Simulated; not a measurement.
# Dielectric response of CaF2 (110) films, part 3 of 5

Wanted: ε of fluorite CaF2 (110) by finite fields on slabs, and the band edges against the vacuum where run.

Plane-wave DFT, PBE, built-in PAW (the session's first sound run).

So far, gap on the k-mesh (eV): step 2 (relaxing the slab, 12 atoms, units 4) 5.74; step 3 (applied field, field 0.1 V/Å) 5.41; step 4 (applied field, field -0.1 V/Å) 5.41; step 6 (field 0.05 V/Å, other threshold, other force threshold) 5.70; step 7 (field -0.05 V/Å, other threshold, other force threshold) 5.70.

### 9. Relaxing the slab, 18 atoms, units 6

This step: plane-wave DFT, PBE, built-in PAW.

System of this step: CaF2 (110), 6 units. The cell holds 18 atoms: 6 Ca and 12 F. Its edges and angles: a = 3.861 Å, b = 5.460 Å, c = 27.652 Å, α = 90.0°, β = 90.0°, γ = 90.0°. It derives from CaF2 (fluorite CaF2). Vacuum lies along c.

The next thickness, treated alike, so that differences show the interior and the faces cancel.

input.yaml

```yaml
crystal:
  lattice:
    - [3.86080303, 0.0, 0.0]
    - [0.0, 5.46, 0.0]
    - [0.0, 0.0, 27.6520075632]
  atoms:
    - { symbol: Ca, position: [0.5, 0.5, 0.3254736561] }
    - { symbol: F, position: [0.0, 0.75, 0.3254736561] }
    - { symbol: F, position: [0.0, 0.25, 0.3254736561] }
    - { symbol: Ca, position: [0.0, 0.0, 0.3952841937] }
    - { symbol: F, position: [0.5, 0.25, 0.3952841937] }
    - { symbol: F, position: [0.5, 0.75, 0.3952841937] }
    - { symbol: Ca, position: [0.5, 0.5, 0.4650947312] }
    - { symbol: F, position: [0.0, 0.75, 0.4650947312] }
    - { symbol: F, position: [0.0, 0.25, 0.4650947312] }
    - { symbol: Ca, position: [0.0, 0.0, 0.5349052688] }
    - { symbol: F, position: [0.5, 0.25, 0.5349052688] }
    - { symbol: F, position: [0.5, 0.75, 0.5349052688] }
    - { symbol: Ca, position: [0.5, 0.5, 0.6047158063] }
    - { symbol: F, position: [0.0, 0.75, 0.6047158063] }
    - { symbol: F, position: [0.0, 0.25, 0.6047158063] }
    - { symbol: Ca, position: [0.0, 0.0, 0.6745263439] }
    - { symbol: F, position: [0.5, 0.25, 0.6745263439] }
    - { symbol: F, position: [0.5, 0.75, 0.6745263439] }
kpoints:
  mp_grid: { grid: [8, 6, 1] }
hamiltonian:
  xc: pbe
scf:
  occupations: { method: fixed }
  convergence: { dr2_threshold: 1.0e-09 }
efield:
  axis: 3
  dipole_correction: true
  ramp_position: 0.97
  ramp_width: 0.06
relax:
  f_tol: 0.003
  max_steps: 100
output:
  eigenvalues: true
  write_potential: true
  write_density: true
  volumetric_format: npy
  elf: true
```

Command:

```console
> dft run input.yaml --threads 4 --pin off --max-ram 12288MiB --backend cpu --events-out ev --progress --plain --runs-dir out
```

Numbers of over 12 decimals in the logs are rounded to 6 here.

Output:

```text
[...]
Crystal: 18 atoms, lattice volume = 582.904 Å³
Basis set: ecut = 420 eV, 11391 PW (Γ), exchange–correlation on 54×80×384 points (8 copies of the dense FFT grid, shifted against one another)
Bands: 90, of which v1, the nominal top of the filled ones, is band 72 counted from 1 (71 counted from 0)
Symmetry: 4 space group operations
k-points: 20 of 48
[...]
- { symbol: F, position: [0.5, 0.250846, 0.536007] }
    - { symbol: F, position: [0.5, 0.749154, 0.536007] }
    - { symbol: Ca, position: [0.5, 0.5, 0.610100] }
    - { symbol: F, position: [0, 0.749894, 0.605786] }
    - { symbol: F, position: [0, 0.250106, 0.605786] }
    - { symbol: Ca, position: [0, 0, 0.671159] }
    - { symbol: F, position: [0.5, 0.238737, 0.677929] }
    - { symbol: F, position: [0.5, 0.761263, 0.677929] }
[key lines of the parts left out:]
SCF converged after 8 iterations
Free energy (F): -20637.312338 eV
Fermi energy:    -2.294400 eV
Dipole field:    D = 0.000000 V/Å  (p = 0.000000 e·Å, saw-weighted, corrected)
Work function:   Φ+ = 6.7391 eV   Φ− = 6.7393 eV
```

Wall time 3.7 min (4 threads of Arm Neoverse V1, shared host); peak memory 1.7 GiB.

Relaxation path:

| step | energy less that of the first step (eV) | largest force component (eV/Å) |
| --- | --- | --- |
| 1 | 0.0000 | 1.2026 |
| 2 | -0.1799 | 0.5449 |
| 3 | -0.3176 | 0.1487 |
| 4 | -0.3251 | 0.0782 |
| 5 | -0.3277 | 0.0705 |
| 6 | -0.3284 | 0.0029 |

The run keeps the 4 symmetry operations that it works with, so distortions that break them were not tested.

The atoms that moved most (Å):

| atom | dx | dy | dz | length |
| --- | --- | --- | --- | --- |
| Ca13 | 0.000 | 0.000 | 0.149 | 0.149 |
| Ca4 | 0.000 | 0.000 | -0.149 | 0.149 |
| F2 | 0.000 | -0.061 | -0.094 | 0.112 |
| F3 | 0.000 | 0.061 | -0.094 | 0.112 |
| F18 | 0.000 | 0.061 | 0.094 | 0.112 |
| F17 | 0.000 | -0.061 | 0.094 | 0.112 |
| Ca1 | 0.000 | 0.000 | 0.093 | 0.093 |
| Ca16 | 0.000 | 0.000 | -0.093 | 0.093 |

The relaxation took 6 steps and lowered the energy by 0.33 eV; the largest force on the free atoms ends at 0.0029 eV/Å.

The gap is 5.71 eV, with the valence edge 6.74 eV and the conduction edge 1.03 eV under the upper vacuum level.

### 10. Atoms held, 18 atoms, units 6, field 0.1 V/Å

input.yaml

```yaml
crystal:
  lattice:
    - [3.86080303, 0.0, 0.0]
    - [0.0, 5.46, 0.0]
    - [0.0, 0.0, 27.6520075632]
  atoms:
    - { symbol: Ca, position: [0.5, 0.5, 0.3288407786] }
    - { symbol: F, position: [0.0, 0.7387366796, 0.3220710895] }
    - { symbol: F, position: [0.0, 0.2612633204, 0.3220710895] }
    - { symbol: Ca, position: [0.0, 0.0, 0.3898999419] }
    - { symbol: F, position: [0.5, 0.2498938268, 0.39421419] }
    - { symbol: F, position: [0.5, 0.7501061732, 0.39421419] }
    - { symbol: Ca, position: [0.5, 0.5, 0.4662242005] }
    - { symbol: F, position: [0.0, 0.7508463646, 0.4639931136] }
    - { symbol: F, position: [0.0, 0.2491536354, 0.4639931136] }
    - { symbol: Ca, position: [0.0, 0.0, 0.5337758042] }
    - { symbol: F, position: [0.5, 0.2508463568, 0.5360068848] }
    - { symbol: F, position: [0.5, 0.7491536432, 0.5360068848] }
    - { symbol: Ca, position: [0.5, 0.5, 0.6101000619] }
    - { symbol: F, position: [0.0, 0.7498938343, 0.6057858082] }
    - { symbol: F, position: [0.0, 0.2501061657, 0.6057858082] }
    - { symbol: Ca, position: [0.0, 0.0, 0.6711592229] }
    - { symbol: F, position: [0.5, 0.2387366769, 0.6779289089] }
    - { symbol: F, position: [0.5, 0.7612633231, 0.6779289089] }
kpoints:
  mp_grid: { grid: [8, 6, 1] }
hamiltonian:
  xc: pbe
scf:
  occupations: { method: fixed }
  convergence: { dr2_threshold: 1.0e-10 }
efield:
  axis: 3
  dipole_correction: true
  ramp_position: 0.97
  ramp_width: 0.06
  amplitude: 0.1
output:
  write_potential: true
  write_density: true
  volumetric_format: npy
```

Output:

```text
[...]
Crystal: 18 atoms, lattice volume = 582.904 Å³
Basis set: ecut = 420 eV, 11391 PW (Γ)
Bands: 90, of which v1, the nominal top of the filled ones, is band 72 counted from 1 (71 counted from 0)
Symmetry: 4 space group operations
k-points: 20 of 48
[...]
k-point 0: bands = [... 68 lower, -2.8597, -2.8212, -2.5082, -2.0819, 3.0822, 3.7768, 4.1503, 4.8361, ... 14 higher]
  k-point 1: bands = [... 68 lower, -2.9872, -2.8576, -2.6552, -2.2289, 3.2206, 3.9231, 4.2978, 5.0167, ... 14 higher]
  k-point 2: bands = [... 68 lower, -3.0083, -2.9774, -2.8762, -2.5836, 3.5961, 4.3044, 4.7093, 5.0276, ... 14 higher]
  k-point 19: bands = [... 68 lower, -3.0305, -2.9931, -2.8423, -2.7724, 5.2114, 5.3703, 5.4506, 5.7129, ... 14 higher]
[key lines of the parts left out:]
SCF converged after 12 iterations
Free energy (F): -20637.317293 eV
Fermi energy:    -2.081923 eV
Dipole field:    D = 0.024704 V/Å  (p = 0.079581 e·Å, saw-weighted, corrected)
```

Run time: 48 s. Hardware: 4 threads; peak memory 1.9 GiB.

The dipole is 0.0796 e·Å, and the gap on the mesh 5.164 eV.

### 11. Single point, 18 atoms, units 6, field -0.1 V/Å

input.yaml: that of step 10 with these lines changed.

```diff
@@ -36,3 +36,3 @@
   ramp_width: 0.06
-  amplitude: 0.1
+  amplitude: -0.1
 output:
```

Output:

```text
[...]
Crystal: 18 atoms, lattice volume = 582.904 Å³
Basis set: ecut = 420 eV, 11391 PW (Γ)
Bands: 90, of which v1, the nominal top of the filled ones, is band 72 counted from 1 (71 counted from 0)
Symmetry: 4 space group operations
k-points: 20 of 48
[...]
k-point 0: bands = [... 68 lower, -2.8597, -2.8213, -2.5081, -2.0820, 3.0827, 3.7766, 4.1485, 4.8359, ... 14 higher]
  k-point 1: bands = [... 68 lower, -2.9872, -2.8576, -2.6552, -2.2290, 3.2211, 3.9229, 4.2959, 5.0166, ... 14 higher]
  k-point 2: bands = [... 68 lower, -3.0083, -2.9775, -2.8762, -2.5837, 3.5965, 4.3043, 4.7075, 5.0278, ... 14 higher]
  k-point 19: bands = [... 68 lower, -3.0306, -2.9932, -2.8424, -2.7725, 5.2114, 5.3704, 5.4507, 5.7128, ... 14 higher]
[key lines of the parts left out:]
SCF converged after 12 iterations
Free energy (F): -20637.317296 eV
Fermi energy:    -2.082014 eV
Dipole field:    D = -0.024711 V/Å  (p = -0.079602 e·Å, saw-weighted, corrected)
```

It took 48 s on 4 threads; peak memory 1.9 GiB; 3.1 min of CPU time.

The dipole is -0.0796 e·Å, and the gap on the mesh 5.165 eV.

### 12. Response with the atoms held, 18 atoms, units 6

This step: plane-wave DFT, PBE, built-in PAW; response to a field along the normal, atoms held.

Local field over the applied field, running mean. From the potentials at -0.1 and 0.1 V/Å; running mean over 1.93 Å, taken twice. Local field over applied field against z:

| z (Å) | local field over applied field |
| --- | --- |
| 4.5 | 1.000 |
| 5.0 | 0.998 |
| 5.5 | 0.995 |
| 6.0 | 0.984 |
| 6.5 | 0.956 |
| 7.0 | 0.896 |
| 7.5 | 0.798 |
| 8.0 | 0.676 |
| 8.5 | 0.558 |
| 9.0 | 0.473 |
| 9.5 | 0.428 |
| 10.0 | 0.418 |
| 10.5 | 0.424 |
| 11.0 | 0.436 |
| 11.5 | 0.445 |
| 12.0 | 0.447 |
| 12.5 | 0.444 |
| 13.0 | 0.440 |
| 13.5 | 0.437 |
| 14.0 | 0.436 |
| 14.5 | 0.438 |
| 15.0 | 0.443 |
| 15.5 | 0.446 |
| 16.0 | 0.446 |
| 16.5 | 0.439 |
| 17.0 | 0.428 |
| 17.5 | 0.419 |
| 18.0 | 0.422 |
| 18.5 | 0.455 |
| 19.0 | 0.528 |
| 19.5 | 0.638 |
| 20.0 | 0.762 |
| 20.5 | 0.870 |
| 21.0 | 0.942 |
| 21.5 | 0.978 |
| 22.0 | 0.993 |
| 22.5 | 0.998 |
| 23.0 | 0.999 |
| 23.5 | 1.000 |

The induced dipole is that of a conductor 6.83 Å thick.

### 13. Relaxation, 27 atoms, units 9

This step: plane-wave DFT, PBE, built-in PAW.

System of this step: CaF2 (110), 9 units. The cell holds 27 atoms: 9 Ca and 18 F. Cell: a = 3.861 Å, b = 5.460 Å, c = 33.443 Å, α = 90.0°, β = 90.0°, γ = 90.0°. It derives from CaF2 (fluorite CaF2). Vacuum lies along c.

The next thickness, treated alike, so that differences show the interior and the faces cancel.

input.yaml

```yaml
crystal:
  lattice:
    - [3.86080303, 0.0, 0.0]
    - [0.0, 5.46, 0.0]
    - [0.0, 0.0, 33.4432121011]
  atoms:
    - { symbol: Ca, position: [0.5, 0.5, 0.2691129062] }
    - { symbol: F, position: [0.0, 0.75, 0.2691129062] }
    - { symbol: F, position: [0.0, 0.25, 0.2691129062] }
    - { symbol: Ca, position: [0.0, 0.0, 0.3268346796] }
    - { symbol: F, position: [0.5, 0.25, 0.3268346796] }
    - { symbol: F, position: [0.5, 0.75, 0.3268346796] }
    - { symbol: Ca, position: [0.5, 0.5, 0.3845564531] }
    - { symbol: F, position: [0.0, 0.75, 0.3845564531] }
    - { symbol: F, position: [0.0, 0.25, 0.3845564531] }
    - { symbol: Ca, position: [0.0, 0.0, 0.4422782265] }
    - { symbol: F, position: [0.5, 0.25, 0.4422782265] }
    - { symbol: F, position: [0.5, 0.75, 0.4422782265] }
    - { symbol: Ca, position: [0.5, 0.5, 0.5] }
    - { symbol: F, position: [0.0, 0.75, 0.5] }
    - { symbol: F, position: [0.0, 0.25, 0.5] }
    - { symbol: Ca, position: [0.0, 0.0, 0.5577217735] }
    - { symbol: F, position: [0.5, 0.25, 0.5577217735] }
    - { symbol: F, position: [0.5, 0.75, 0.5577217735] }
    - { symbol: Ca, position: [0.5, 0.5, 0.6154435469] }
    - { symbol: F, position: [0.0, 0.75, 0.6154435469] }
    - { symbol: F, position: [0.0, 0.25, 0.6154435469] }
    - { symbol: Ca, position: [0.0, 0.0, 0.6731653204] }
    - { symbol: F, position: [0.5, 0.25, 0.6731653204] }
    - { symbol: F, position: [0.5, 0.75, 0.6731653204] }
    - { symbol: Ca, position: [0.5, 0.5, 0.7308870938] }
    - { symbol: F, position: [0.0, 0.75, 0.7308870938] }
    - { symbol: F, position: [0.0, 0.25, 0.7308870938] }
kpoints:
  mp_grid: { grid: [8, 6, 1] }
hamiltonian:
  xc: pbe
scf:
  occupations: { method: fixed }
  convergence: { dr2_threshold: 1.0e-09 }
efield:
  axis: 3
  dipole_correction: true
  ramp_position: 0.97
  ramp_width: 0.06
relax:
  f_tol: 0.003
  max_steps: 100
output:
  eigenvalues: true
  dos: { projected: true, e_range: [-7, 7] }
  write_potential: true
  write_density: true
  volumetric_format: npy
checkpoint:
  write: rel9.run
  compress: false
  write_wavefunctions: false
```

Output:

```text
[...]
Crystal: 27 atoms, lattice volume = 704.982 Å³
Basis set: ecut = 420 eV, 13813 PW (Γ), exchange–correlation on 54×80×450 points (8 copies of the dense FFT grid, shifted against one another)
Bands: 135, of which v1, the nominal top of the filled ones, is band 108 counted from 1 (107 counted from 0)
Symmetry: 4 space group operations
k-points: 20 of 48
[...]
- { symbol: Ca, position: [0.5, 0.5, 0.616495] }
[...]
- { symbol: Ca, position: [0, 0, 0.678908] }
    - { symbol: F, position: [0.5, 0.249881, 0.675613] }
    - { symbol: F, position: [0.5, 0.750119, 0.675613] }
    - { symbol: Ca, position: [0.5, 0.5, 0.729700] }
    - { symbol: F, position: [0, 0.738795, 0.735167] }
    - { symbol: F, position: [0, 0.261205, 0.735167] }
[key lines of the parts left out:]
SCF converged after 7 iterations
Free energy (F): -30956.728479 eV
Fermi energy:    -1.204743 eV
Dipole field:    D = -0.000000 V/Å  (p = -0.000000 e·Å, saw-weighted, corrected)
Work function:   Φ+ = 6.7205 eV   Φ− = 6.7203 eV
```

Run time: 9.5 min. Hardware: 4 threads; peak memory 2.7 GiB.

The steps of the relaxation:

| step | energy less that of the first step (eV) | largest force component (eV/Å) |
| --- | --- | --- |
| 1 | 0.0000 | 1.2025 |
| 2 | -0.1903 | 0.5583 |
| 3 | -0.3273 | 0.1354 |
| 4 | -0.3326 | 0.1214 |
| 5 | -0.3358 | 0.0477 |
| 6 | -0.3363 | 0.0039 |
| 7 | -0.3363 | 0.0001 |

The run keeps the 4 symmetry operations that it works with, so distortions that break them were not tested.

The atoms that moved most (Å):

| atom | dx | dy | dz | length |
| --- | --- | --- | --- | --- |
| Ca4 | 0.000 | 0.000 | -0.192 | 0.192 |
| Ca22 | 0.000 | 0.000 | 0.192 | 0.192 |
| F26 | 0.000 | -0.061 | 0.143 | 0.156 |
| F27 | 0.000 | 0.061 | 0.143 | 0.156 |
| F3 | 0.000 | 0.061 | -0.143 | 0.156 |
| F2 | 0.000 | -0.061 | -0.143 | 0.156 |
| F23 | 0.000 | -0.001 | 0.082 | 0.082 |
| F24 | 0.000 | 0.001 | 0.082 | 0.082 |

Final coordinates:

```cif
data_structure
_symmetry_space_group_name_H-M 'P 1'
_symmetry_Int_Tables_number 1
_cell_length_a 3.8608
_cell_length_b 5.4600
_cell_length_c 33.4432
_cell_angle_alpha 90.000
_cell_angle_beta 90.000
_cell_angle_gamma 90.000
_cell_volume 704.98
loop_
_atom_site_label
_atom_site_type_symbol
_atom_site_fract_x
_atom_site_fract_y
_atom_site_fract_z
_atom_site_occupancy
Ca1 Ca 0.50000 0.50000 0.27030 1
F2 F 0.00000 0.73879 0.26483 1
F3 F 0.00000 0.26121 0.26483 1
Ca4 Ca 0.00000 0.00000 0.32109 1
F5 F 0.50000 0.24988 0.32439 1
F6 F 0.50000 0.75012 0.32439 1
Ca7 Ca 0.50000 0.50000 0.38351 1
F8 F 0.00000 0.75094 0.38227 1
F9 F 0.00000 0.24906 0.38227 1
Ca10 Ca 0.00000 0.00000 0.44090 1
F11 F 0.50000 0.25091 0.44137 1
F12 F 0.50000 0.74909 0.44137 1
Ca13 Ca 0.50000 0.50000 0.50000 1
F14 F 0.00000 0.75104 0.50000 1
F15 F 0.00000 0.24896 0.50000 1
Ca16 Ca 0.00000 0.00000 0.55910 1
F17 F 0.50000 0.25091 0.55863 1
F18 F 0.50000 0.74909 0.55863 1
Ca19 Ca 0.50000 0.50000 0.61649 1
F20 F 0.00000 0.75094 0.61773 1
F21 F 0.00000 0.24906 0.61773 1
Ca22 Ca 0.00000 0.00000 0.67891 1
F23 F 0.50000 0.24988 0.67561 1
F24 F 0.50000 0.75012 0.67561 1
Ca25 Ca 0.50000 0.50000 0.72970 1
F26 F 0.00000 0.73879 0.73517 1
F27 F 0.00000 0.26121 0.73517 1
```

Running mean over 1.93 Å of the planar mean; the ramp of the sawtooth is left out. Table of electron's electrostatic potential energy less the highest filled level by z:

z (Å), electron's electrostatic potential energy less the highest filled level (eV) and a bar from the least value:
```
        4       6.72 ##############################
        5       6.72 ##############################
        6       6.71 ##############################
        7       6.58 #############################
        8       3.18 #################
        9      -0.48 ####
       10      -1.45 
       11      -0.79 ##
       12      -0.20 #####
       13      -0.64 ###
       14      -0.67 ###
       15      -0.70 ###
       16      -0.51 ###
       17      -0.63 ###
       18      -0.54 ###
       19      -0.76 ###
       20      -0.64 ###
       21      -0.42 ####
       22      -0.36 ####
       23      -1.28 #
       24      -1.09 #
       25       0.84 ########
       26       5.98 ###########################
       27       6.70 ##############################
       28       6.72 ##############################
       29       6.72 ##############################
       30       6.72 ##############################
```

The relaxation took 7 steps and lowered the energy by 0.34 eV; the largest force on the free atoms ends at 7.3e-5 eV/Å.

The gap is 5.71 eV, with the valence edge 6.72 eV and the conduction edge 1.01 eV under the upper vacuum level.

### 14. Atoms held, 27 atoms, units 9, field 0.1 V/Å

input.yaml

```yaml
crystal:
  lattice:
    - [3.86080303, 0.0, 0.0]
    - [0.0, 5.46, 0.0]
    - [0.0, 0.0, 33.4432121011]
  atoms:
    - { symbol: Ca, position: [0.5, 0.5, 0.2703004329] }
    - { symbol: F, position: [0.0, 0.7387946504, 0.2648326144] }
    - { symbol: F, position: [0.0, 0.2612053496, 0.2648326144] }
    - { symbol: Ca, position: [0.0, 0.0, 0.3210918602] }
    - { symbol: F, position: [0.5, 0.249881257, 0.3243873961] }
    - { symbol: F, position: [0.5, 0.750118743, 0.3243873961] }
    - { symbol: Ca, position: [0.5, 0.5, 0.3835053564] }
    - { symbol: F, position: [0.0, 0.7509397877, 0.3822724057] }
    - { symbol: F, position: [0.0, 0.2490602123, 0.3822724057] }
    - { symbol: Ca, position: [0.0, 0.0, 0.4409036431] }
    - { symbol: F, position: [0.5, 0.2509086086, 0.441366242] }
    - { symbol: F, position: [0.5, 0.7490913914, 0.441366242] }
    - { symbol: Ca, position: [0.5, 0.5, 0.4999999993] }
    - { symbol: F, position: [0.0, 0.7510409754, 0.5000000001] }
    - { symbol: F, position: [0.0, 0.2489590246, 0.5000000001] }
    - { symbol: Ca, position: [0.0, 0.0, 0.5590963557] }
    - { symbol: F, position: [0.5, 0.2509086074, 0.5586337576] }
    - { symbol: F, position: [0.5, 0.7490913926, 0.5586337576] }
    - { symbol: Ca, position: [0.5, 0.5, 0.6164946419] }
    - { symbol: F, position: [0.0, 0.7509397925, 0.6177275952] }
    - { symbol: F, position: [0.0, 0.2490602075, 0.6177275952] }
    - { symbol: Ca, position: [0.0, 0.0, 0.6789081382] }
    - { symbol: F, position: [0.5, 0.2498812545, 0.675612606] }
    - { symbol: F, position: [0.5, 0.7501187455, 0.675612606] }
    - { symbol: Ca, position: [0.5, 0.5, 0.7296995666] }
    - { symbol: F, position: [0.0, 0.738794649, 0.7351673858] }
    - { symbol: F, position: [0.0, 0.261205351, 0.7351673858] }
kpoints:
  mp_grid: { grid: [8, 6, 1] }
hamiltonian:
  xc: pbe
scf:
  occupations: { method: fixed }
  convergence: { dr2_threshold: 1.0e-10 }
efield:
  axis: 3
  dipole_correction: true
  ramp_position: 0.97
  ramp_width: 0.06
  amplitude: 0.1
output:
  write_potential: true
  write_density: true
  volumetric_format: npy
```

Output:

```text
[...]
Crystal: 27 atoms, lattice volume = 704.982 Å³
Basis set: ecut = 420 eV, 13813 PW (Γ)
Bands: 135, of which v1, the nominal top of the filled ones, is band 108 counted from 1 (107 counted from 0)
Symmetry: 4 space group operations
k-points: 20 of 48
[...]
k-point 0: bands = [... 104 lower, -1.6362, -1.5806, -1.5477, -0.8621, 4.0226, 4.9748, 5.1020, 5.6367, ... 23 higher]
  k-point 1: bands = [... 104 lower, -1.7411, -1.6950, -1.6420, -1.0093, 4.1606, 5.1214, 5.2512, 5.8435, ... 23 higher]
  k-point 2: bands = [... 104 lower, -1.8925, -1.7583, -1.6585, -1.3645, 4.5352, 5.5027, 5.6611, 5.9745, ... 23 higher]
  k-point 19: bands = [... 104 lower, -1.8257, -1.7762, -1.6249, -1.5555, 6.1529, 6.3101, 6.4110, 6.6770, ... 23 higher]
[key lines of the parts left out:]
SCF converged after 13 iterations
Free energy (F): -30956.736151 eV
Fermi energy:    -0.862077 eV
Dipole field:    D = 0.030293 V/Å  (p = 0.118021 e·Å, saw-weighted, corrected)
```

Wall time 1.9 min (4 threads); peak memory 3.1 GiB; 7.4 min of CPU time.

The dipole is 0.118 e·Å, and the gap on the mesh 4.885 eV.

### 15. Single point, 27 atoms, units 9, field -0.1 V/Å

input.yaml: that of step 14 with these lines changed.

```diff
@@ -45,3 +45,3 @@
   ramp_width: 0.06
-  amplitude: 0.1
+  amplitude: -0.1
 output:
```

Output:

```text
[...]
Crystal: 27 atoms, lattice volume = 704.982 Å³
Basis set: ecut = 420 eV, 13813 PW (Γ)
Bands: 135, of which v1, the nominal top of the filled ones, is band 108 counted from 1 (107 counted from 0)
Symmetry: 4 space group operations
k-points: 20 of 48
[...]
k-point 0: bands = [... 104 lower, -1.6362, -1.5806, -1.5477, -0.8621, 4.0226, 4.9748, 5.1020, 5.6367, ... 23 higher]
  k-point 1: bands = [... 104 lower, -1.7411, -1.6950, -1.6420, -1.0093, 4.1606, 5.1214, 5.2512, 5.8435, ... 23 higher]
  k-point 2: bands = [... 104 lower, -1.8925, -1.7583, -1.6585, -1.3645, 4.5352, 5.5027, 5.6611, 5.9745, ... 23 higher]
  k-point 19: bands = [... 104 lower, -1.8257, -1.7762, -1.6249, -1.5555, 6.1529, 6.3101, 6.4110, 6.6770, ... 23 higher]
[key lines of the parts left out:]
SCF converged after 13 iterations
Free energy (F): -30956.736151 eV
Fermi energy:    -0.862077 eV
Dipole field:    D = -0.030293 V/Å  (p = -0.118021 e·Å, saw-weighted, corrected)
```

Wall time 1.9 min (4 threads); peak memory 3.1 GiB.

The dipole is -0.118 e·Å, and the gap on the mesh 4.885 eV.

(Part 3 of 5 ends here.)

[Logs are printed without paths, hosts, clocks, repeated set-up lines and the standing remarks that a program may print on its own settings, such as how far it seeks lower states.]

[Hosts, paths, dates, database ids (printed as entryN), source tags and the programs' standing remarks are cut or masked in the printed files.]

[Maps of the electrostatic potential energy from the program leave out the sawtooth potential of an applied field or a dipole correction, so their vacuum need not be flat; planar profiles and work functions include it.]
